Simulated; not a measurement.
# HgH2 (model cell, started as rutile): phonon inputs changed

Which inputs matter for the phonons of HgH2 (model cell, started as rutile), and which break the run?

Main program and level: unnamed code; DFT PBE, scalar-relativistic, plane waves, PAW.

Report form: the programs' logs are mostly left out.

The structure was built from a prototype and need not be the compound's stable phase.

In doubt: the program warns that the response may not be converged on this k-mesh, which bears on the force constants and all frequencies.

**1. Set-up**

Symmetry: P4_2/mnm, No. 136, tetragonal system. Conventional cell: a = 5.405 Å, b = 5.405 Å, c = 3.876 Å, α = 90.00°, β = 90.00°, γ = 90.00°. Nearest to Hg lie 2 H at 1.66 Å. H has 1 Hg at 1.66 Å nearest. Farther neighbours are not listed.

**2. The dispersion**

The cell comes from relaxations at this level that are not shown. The mesh has a single point along some directions, so zone-edge points there are not solved. Linear response on a 1×1×2 q mesh gives force constants as far as a supercell of that size would.

Input file input.yaml:

```yaml
crystal:
  lattice:
    - [5.4046810823, 0.0, 0.0]
    - [0.0, 5.4046810823, 0.0]
    - [0.0, 0.0, 3.8764841897]
  atoms:
    - { symbol: Hg, position: [0.0, 0.0, 0.0] }
    - { symbol: Hg, position: [0.5, 0.5, 0.5] }
    - { symbol: H, position: [0.2176283079, 0.2176283079, 0.0] }
    - { symbol: H, position: [0.7823716921, 0.7823716921, 0.0] }
    - { symbol: H, position: [0.7176283079, 0.2823716921, 0.5] }
    - { symbol: H, position: [0.2823716921, 0.7176283079, 0.5] }
kpoints:
  mp_grid: { grid: [4, 4, 6] }
hamiltonian:
  xc: pbe
scf:
  occupations: { method: fixed }
output:
  eigenvalues: true
phonons:
  method: dfpt
  dielectric: true
  rigid_motions: translations
  raman: true
  qmesh: [1, 1, 2]
  temperatures: { t_max: 1000, t_step: 50 }
  qpath:
    path:
      - [[0.0, 0.0, 0.0], [0.0, 0.5, 0.0], [0.5, 0.5, 0.0], [0.0, 0.0, 0.0], [0.0, 0.0, 0.5], [0.0, 0.5, 0.5], [0.5, 0.5, 0.5], [0.0, 0.0, 0.5]]
      - [[0.0, 0.5, 0.0], [0.0, 0.5, 0.5]]
      - [[0.5, 0.5, 0.0], [0.5, 0.5, 0.5]]
    npoints: 10
```

Launch:

```console
dft run input.yaml --threads 8 --pin off --max-ram 14336MiB --backend cpu --events-out ev --progress --plain --runs-dir out
```

Run time: 2.1 min. Hardware: 8 threads of Arm Neoverse V2, shared host; peak memory 2.3 GiB; 15 min of CPU time.

A gap read on the k-mesh alone can miss the band edges.

This step gave:

```yaml
gap_on_the_k_mesh: 2.991 eV
volume_per_atom: 18.87 Å³
sum_rule_residual_before_enforcement: 3.02e-5 eV/Å²
miss_of_the_charge_sum_rule: 0.001042 e
estimated_error_of_the_dielectric_tensor: 0.01048
estimated_error_of_the_born_charges: 0.02075 e
point_group: 4/mmm
highest_optical_mode_at_the_zone_centre_no_lo_to_term: 1944 cm⁻¹
lowest_optical_zone_centre_mode: 20.7 cm⁻¹
mean_high_frequency_dielectric_constant: 3.705
largest_born_charge_third_of_the_trace: 1.041 e
mean_static_dielectric_constant: 5.434
top_of_the_zone_centre_spectrum_with_the_field: 1944 cm⁻¹
lowest_mode_on_the_q_mesh_acoustic_modes_at_gamma_apart: 8.91 cm⁻¹
highest_frequency_at_a_solved_wavevector_no_lo_to_term_at_gamma: 1944 cm⁻¹
```

Frequencies (cm⁻¹) solved at each irreducible wavevector; negative means imaginary. Frequencies by wavevector, by row:

```
q in reciprocal lattice units  star  mode 1  mode 2  mode 3  mode 4  mode 16  mode 17  mode 18
                        0 0 0     1       0       0       0    20.7     1788     1921     1944
                     0 0 -0.5     1     8.9     8.9    25.7    25.7     1804     1934     1934
```

Symmetry leaves 2 wavevectors to solve. The lowest mode among them, the acoustic zeros apart, lies at q = (0, 0, -0.5) and is real, 8.9 cm⁻¹.

The log warns of the k mesh: “the force constants stand on the 4×4×6 k-mesh, whose period is 12.99 times the interband length at k = (0.0000, -0.5000, 0.0000), direct gap 4.451 eV, under 14: take them and everything formed from them as unconverged”.

**3. Test: Fermi-Dirac smearing 0.25 eV**

The change under test: Fermi-Dirac smearing 0.25 eV. Smearing changes how the states near the Fermi level or the gap screen a displacement. Against the base run the input also has no Raman tensors.

input.yaml: that of step 2 with these lines changed.

```diff
@@ -17,3 +17,3 @@
 scf:
-  occupations: { method: fixed }
+  occupations: { method: fermi_dirac, width: 0.25 }
 output:
@@ -24,3 +24,2 @@
   rigid_motions: translations
-  raman: true
   qmesh: [1, 1, 2]
```

The job ended after 1.8 s (8 threads; peak memory 0.53 GiB).

The run ended with an error after its SCF cycle had converged; no result of it is taken.

**4. Test: a supercell key**

The change under test: a supercell key. Against the base run the input also has no Raman tensors, no q mesh and a cap on SCF iterations.

input.yaml, the sections that differ from step 3:

```yaml
scf:
  occupations: { method: fixed }
  max_iter: 90
phonons:
  method: dfpt
  dielectric: true
  rigid_motions: translations
  supercell: [2, 2, 2]
# crystal, kpoints, hamiltonian, output: as in step 3
```

The job ended after 0.01 s (8 threads; peak memory 0.16 GiB).

The program refused the input before any cycle.

The program's message: “Error: invalid value for `phonons.supercell`: set with method: dfpt — a finite-displacement knob: the key is read under method: fd alone, which displaces atoms in that supercell; dfpt displaces nothin …”

The fault put into the input: a supercell asked of linear response.

**5. Outcome**

| Property | Result |
| --- | --- |
| highest optical mode at the zone centre (no LO-TO term), base | 1944 cm⁻¹ |
| lowest optical zone-centre mode, base | 20.7 cm⁻¹ |

What this shows: With Fermi-Dirac smearing 0.25 eV the run ended with an error. With a supercell key the run was refused at the start: a supercell asked of linear response. With the field response the log warns that the k mesh is coarse for the force constants too, so the frequencies may not be converged. The q mesh is too sparse to interpolate, so only the solved wavevectors are given. The program warns that the interpolation holds no quadrupole term, so branches close to Γ can be off in this crystal. Spin-orbit coupling is left out, which can matter for the heavy elements here. The starting cell was built on a prototype and not taken from a measurement, so the phase need not exist. These are harmonic frequencies at zero temperature: anharmonic shifts, linewidths and thermal expansion are left out.

[Logs are printed without paths, hosts, clocks, repeated set-up lines and the standing remarks that a program may print on its own settings, such as how far it seeks lower states.]

[Hosts, paths, dates, database ids (printed as entryN), source tags and the programs' standing remarks are cut or masked in the printed files.]
